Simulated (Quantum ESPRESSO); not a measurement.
# Carriers in LaSb (invented, zincblende type), part 6 of 7

How do electrons and holes move in LaSb (invented, zincblende type)? Find the band edges, their curvature and the transport coefficients against doping.

Quantum ESPRESSO 7.5; DFT PBE, scalar-relativistic, plane waves, GBRV ultrasoft pseudopotentials.

So far. Step 4 (Ground state): At this level the gap is 1.33 eV on the k-mesh of the self-consistent run, which can miss the band edges. Step 6 (Bands along a path): The path shows a direct gap of 1.31 eV (valence top at W, conduction bottom at W). The relaxed cell has a = 7.279 Å (conventional setting).

## Step 9: Effective masses

Central differences along 13 directions give the curvature at each extremum. Two step lengths are used, which the caption names.

bands.in reads:

```
 &control
  verbosity = 'high'
    calculation='bands',
    prefix='x',
    outdir='./tmp',
    pseudo_dir='./pseudo',
 /
 &system
  nbnd = 21
    ibrav=0,
    nat=2,
    ntyp=2,
    ecutwfc=40.0,
    ecutrho=240.0,
    occupations='fixed',
 /
 &electrons
  diago_full_acc = .true.
  diago_thr_init = 1.0d-9
    conv_thr=1.0d-12,
    mixing_beta=0.7,
    electron_maxstep=100,
 /
ATOMIC_SPECIES
 La    138.9055  La.upf
 Sb    121.7600  Sb.upf
CELL_PARAMETERS angstrom
     0.000000000    3.639672518    3.639672518
     3.639672518    0.000000000    3.639672518
     3.639672518    3.639672518    0.000000000
ATOMIC_POSITIONS crystal
 La     0.000000000   0.000000000   0.000000000
 Sb     0.250000000   0.250000000   0.250000000
K_POINTS crystal
 212
   0.250000000 -0.500000000 -0.250000000 1
   0.250000000 -0.476829125 -0.226829125 1
   0.273170875 -0.500000000 -0.226829125 1
   0.273170875 -0.476829125 -0.250000000 1
   0.266384283 -0.483615717 -0.217231434 1
   0.233615717 -0.483615717 -0.250000000 1
   0.266384283 -0.467231434 -0.233615717 1
   0.233615717 -0.500000000 -0.233615717 1
      [... 204 more points cut here ...]
```

Started as:

```console
OMP_NUM_THREADS=1 mpirun -n 4 pw.x -nk 4 -in bands.in > bands.out
```

The log of the run:

```text
[banner, memory and clock lines left out]
Program PWSCF v.7.5

     Atomic positions and unit cell read from directory:
     ./tmp/x.save/

     Message from routine setup:
     using ibrav=0 with symmetry is DISCOURAGED, use correct ibrav instead

     G-vector sticks info

     bravais-lattice index     =            0
     lattice parameter (alat)  =       9.7269  a.u.
     unit-cell volume          =     650.7490 (a.u.)^3
     number of atoms/cell      =            2
     number of atomic types    =            2
     number of electrons       =        26.00
     number of Kohn-Sham states=           21
     kinetic-energy cutoff     =      40.0000  Ry
     charge density cutoff     =     240.0000  Ry
     Exchange-correlation=  SLA  PW   PBX  PBC
                           (   1   4   3   4   0   0   0)

     celldm(1)=   9.726939  celldm(2)=   0.000000  celldm(3)=   0.000000
     celldm(4)=   0.000000  celldm(5)=   0.000000  celldm(6)=   0.000000

     crystal axes: (cart. coord. in units of alat)
               a(1) = (   0.000000   0.707107   0.707107 )
               a(2) = (   0.707107   0.000000   0.707107 )
               a(3) = (   0.707107   0.707107   0.000000 )

     reciprocal axes: (cart. coord. in units 2 pi/alat)
               b(1) = ( -0.707107  0.707107  0.707107 )
               b(2) = (  0.707107 -0.707107  0.707107 )
               b(3) = (  0.707107  0.707107 -0.707107 )

     PseudoPot. # 1 for La read from file:
     ./pseudo/La.upf
     Pseudo is Ultrasoft + core correction, Zval = 11.0
     Using radial grid of  995 points,  8 beta functions with:
                l(1) =   0
                l(2) =   0
                l(3) =   1
                l(4) =   1
                l(5) =   2
                l(6) =   2
                l(7) =   3
                l(8) =   3
     Q(r) pseudized with  8 coefficients,  rinner =    1.700   1.700   1.700
                                                       1.700   1.700   1.700
                                                       1.700

     PseudoPot. # 2 for Sb read from file:
     ./pseudo/Sb.upf
     Pseudo is Ultrasoft + core correction, Zval = 15.0
     Using radial grid of  891 points,  6 beta functions with:
                l(1) =   0
                l(2) =   0
                l(3) =   1
                l(4) =   1
                l(5) =   2
                l(6) =   2
     Q(r) pseudized with  8 coefficients,  rinner =    1.350   1.350   1.350
                                                       1.350   1.350

     atomic species   valence    mass     pseudopotential
     La               11.00   138.90550     La( 1.00)
     Sb               15.00   121.76000     Sb( 1.00)

     24 Sym. Ops. (no inversion) found

   Cartesian axes

     site n.     atom                  positions (alat units)
         1        La     tau(   1) = (   0.0000000   0.0000000   0.0000000  )
         2        Sb     tau(   2) = (   0.3535534   0.3535534   0.3535534  )

   Crystallographic axes

     site n.     atom                  positions (cryst. coord.)
         1        La     tau(   1) = (  0.0000000  0.0000000  0.0000000  )
         2        Sb     tau(   2) = (  0.2500000  0.2500000  0.2500000  )

     number of k points=   212
                       cart. coord. in units 2pi/alat
        k(    1) = (  -0.7071068   0.3535534   0.0000000), wk =   0.0094340
        k(    2) = (  -0.6743382   0.3535534  -0.0000000), wk =   0.0094340
        k(    3) = (  -0.7071068   0.3863220  -0.0000000), wk =   0.0094340
        k(    4) = (  -0.7071068   0.3535534   0.0327686), wk =   0.0094340
        k(    5) = (  -0.6839359   0.3767243  -0.0000000), wk =   0.0094340
        k(    6) = (  -0.6839359   0.3303825   0.0000000), wk =   0.0094340
        [...]

                       cryst. coord.
        k(    1) = (   0.2500000  -0.5000000  -0.2500000), wk =   0.0094340
        k(    2) = (   0.2500000  -0.4768291  -0.2268291), wk =   0.0094340
        k(    3) = (   0.2731709  -0.5000000  -0.2268291), wk =   0.0094340
        k(    4) = (   0.2731709  -0.4768291  -0.2500000), wk =   0.0094340
        k(    5) = (   0.2663843  -0.4836157  -0.2172314), wk =   0.0094340
        k(    6) = (   0.2336157  -0.4836157  -0.2500000), wk =   0.0094340
        [...]

     Dense  grid:    40821 G-vectors     FFT dimensions: (  48,  48,  48)

     Smooth grid:    22219 G-vectors     FFT dimensions: (  40,  40,  40)

     Dynamical RAM for                 wfc:       0.89 MB

     Dynamical RAM for     wfc (w. buffer):       0.89 MB

     Dynamical RAM for           str. fact:       1.25 MB

     Dynamical RAM for           local pot:       0.00 MB

     Dynamical RAM for          nlocal pot:       2.12 MB

     Dynamical RAM for                qrad:       5.97 MB

     Dynamical RAM for          rho,v,vnew:       4.40 MB

     Dynamical RAM for           G-vectors:       2.51 MB

     Dynamical RAM for          h,s,v(r/c):       0.08 MB

     Dynamical RAM for          <psi|beta>:       0.02 MB

     Dynamical RAM for                 psi:       1.78 MB

     Dynamical RAM for                hpsi:       1.78 MB

     Dynamical RAM for                spsi:       1.78 MB

     Dynamical RAM for      wfcinit/wfcrot:       1.79 MB

     Dynamical RAM for           addusdens:      87.05 MB

     Check: negative core charge=   -0.000004

     The potential is recalculated from file :
     ./tmp/x.save/charge-density

     negative rho (up, down):  5.119E-02 0.000E+00
     Starting wfcs are   29 randomized atomic wfcs

     Band Structure Calculation
     Davidson diagonalization with overlap

     Computing kpt #:     1  of    53 on this pool

     Computing kpt #:     2  of    53 on this pool

     Computing kpt #:     3  of    53 on this pool

     Computing kpt #:     4  of    53 on this pool

     Computing kpt #:     5  of    53 on this pool

     Computing kpt #:     6  of    53 on this pool

     Computing kpt #:     7  of    53 on this pool

     Computing kpt #:     8  of    53 on this pool

     Computing kpt #:     9  of    53 on this pool

     Computing kpt #:    10  of    53 on this pool

     Computing kpt #:    11  of    53 on this pool

     Computing kpt #:    12  of    53 on this pool

     Computing kpt #:    13  of    53 on this pool

     Computing kpt #:    14  of    53 on this pool

     Computing kpt #:    15  of    53 on this pool

     Computing kpt #:    16  of    53 on this pool

[...]
Computing kpt #:    46  of    53 on this pool

     Computing kpt #:    47  of    53 on this pool

     Computing kpt #:    48  of    53 on this pool

     Computing kpt #:    49  of    53 on this pool

     Computing kpt #:    50  of    53 on this pool

     Computing kpt #:    51  of    53 on this pool

     Computing kpt #:    52  of    53 on this pool

     Computing kpt #:    53  of    53 on this pool

     ethr =  1.00E-09,  avg # of iterations = 42.8

     End of band structure calculation

          k =-0.7071 0.3536 0.0000 (  2780 PWs)   bands (ev):

   -27.0853 -21.4190 -21.4187 -21.4132 -21.4036 -21.4033 -10.8108 -10.7496
   -10.7356  -1.6825   4.5320   4.5956   5.5407   6.8491   7.6977   7.7931
     7.8445   7.8904   7.9407   8.0091   8.0345

          k =-0.6743 0.3536-0.0000 (  2767 PWs)   bands (ev):

   -27.0853 -21.4190 -21.4187 -21.4132 -21.4036 -21.4033 -10.8107 -10.7497
   -10.7351  -1.6841   4.5343   4.5939   5.5314   6.8571   7.6983   7.7939
     7.8445   7.8905   7.9405   8.0083   8.0354

          k =-0.7071 0.3863-0.0000 (  2768 PWs)   bands (ev):

   -27.0853 -21.4190 -21.4187 -21.4132 -21.4036 -21.4033 -10.8112 -10.7492
   -10.7356  -1.6825   4.4464   4.6862   5.5403   6.8505   7.6980   7.7933
     7.8448   7.8899   7.9411   8.0090   8.0330

          k =-0.7071 0.3536 0.0328 (  2767 PWs)   bands (ev):

   -27.0853 -21.4190 -21.4187 -21.4132 -21.4036 -21.4033 -10.8107 -10.7497
   -10.7351  -1.6841   4.5343   4.5939   5.5314   6.8571   7.6983   7.7939
     7.8445   7.8905   7.9405   8.0083   8.0354

     [... levels at further points cut ...]
          k =-0.6693 0.3157-0.0378 (  2776 PWs)   bands (ev):

   -27.0853 -21.4190 -21.4187 -21.4132 -21.4036 -21.4033 -10.8109 -10.7494
   -10.7342  -1.6866   4.4337   4.7022   5.5157   6.8718   7.7001   7.7948
     7.8449   7.8902   7.9405   8.0067   8.0347

     XML data file, pseudopotentials, collected wavefunctions
```

Elapsed: 28 s, on 4 MPI ranks of AMD EPYC 7R13 (Zen 3), shared host; peak memory 0.15 GiB.

This step gave:

| Property | Result |
| --- | --- |
| gap | 1.308 eV |
| least direct gap at the extrema | 1.308 eV |

Principal masses from central differences at 0.008 and 0.03 1/Å; none where several bands meet, where no mass tensor could be fitted or where the gap at the point is too small for a parabola; 0.04 and 0.08 1/Å away from Γ, extrapolated to zero step, since the plane-wave count jumps with k; further search points (duplicates, points on the flank of a listed extremum, points without a mass tensor) are left out. Band extrema:

```
      band     point    k1      k2      k3  valleys in the zone  degeneracy  E - E_VBM (eV)  direct gap there (eV)  m1 (m_e)  m2 (m_e)  m3 (m_e)  DOS mass of one valley (m_e)  conductivity mass (m_e)  non-parabolicity (1/eV)
conduction         W  0.25    -0.5   -0.25                    6           1           1.308                  1.308     0.765     0.765      4.37                          1.37                     1.06                        -
conduction  Γ-X 0.82     0  0.4093  0.4093                    6           1           1.358                  1.484      1.18      1.18      1.49                          1.27                     1.27                        -
   valence         W  0.25    -0.5   -0.25                    6           1               0                  1.308     0.653     0.653        14                          1.82                    0.957                        -
```

Cartesian directions of the cell. Directional masses, by row:

```
      band     point  branch from the edge  offset from the edge (eV)  m along 100 (m_e)  m along 010 (m_e)  m along 001 (m_e)  m along 110 (m_e)  m along 101 (m_e)  m along 011 (m_e)  m along 111 (m_e)
conduction         W                     1                          0              0.765               4.36              0.765                1.3              0.765                1.3               1.06
conduction  Γ-X 0.82                     1                          0               1.48               1.18               1.18               1.31               1.31               1.18               1.27
   valence         W                     1                          0              0.653                 14              0.653               1.25              0.653               1.25              0.957
```

The band alignment (eV, zero at the valence-band maximum):

```
                     energy (eV)
       conduction W         1.31
 conduction general         1.33
conduction Γ-X 0.82         1.36
          valence W         0.00
```

The refined gap is 1.308 eV, 22 meV under the value on the ground-state mesh, which misses an extremum. Spin–orbit coupling is left out, and with these heavy atoms it can move the edges and change the masses.

[end of part 6 of 7]

[Launcher and loader lines and one remark on files are left out of these logs.]

[Logs are printed without paths, hosts, clocks, repeated set-up lines and the standing remarks that a program may print on its own settings, such as how far it seeks lower states.]

[Hosts, paths, dates, database ids (printed as entryN), source tags and the programs' standing remarks are cut or masked in the printed files.]
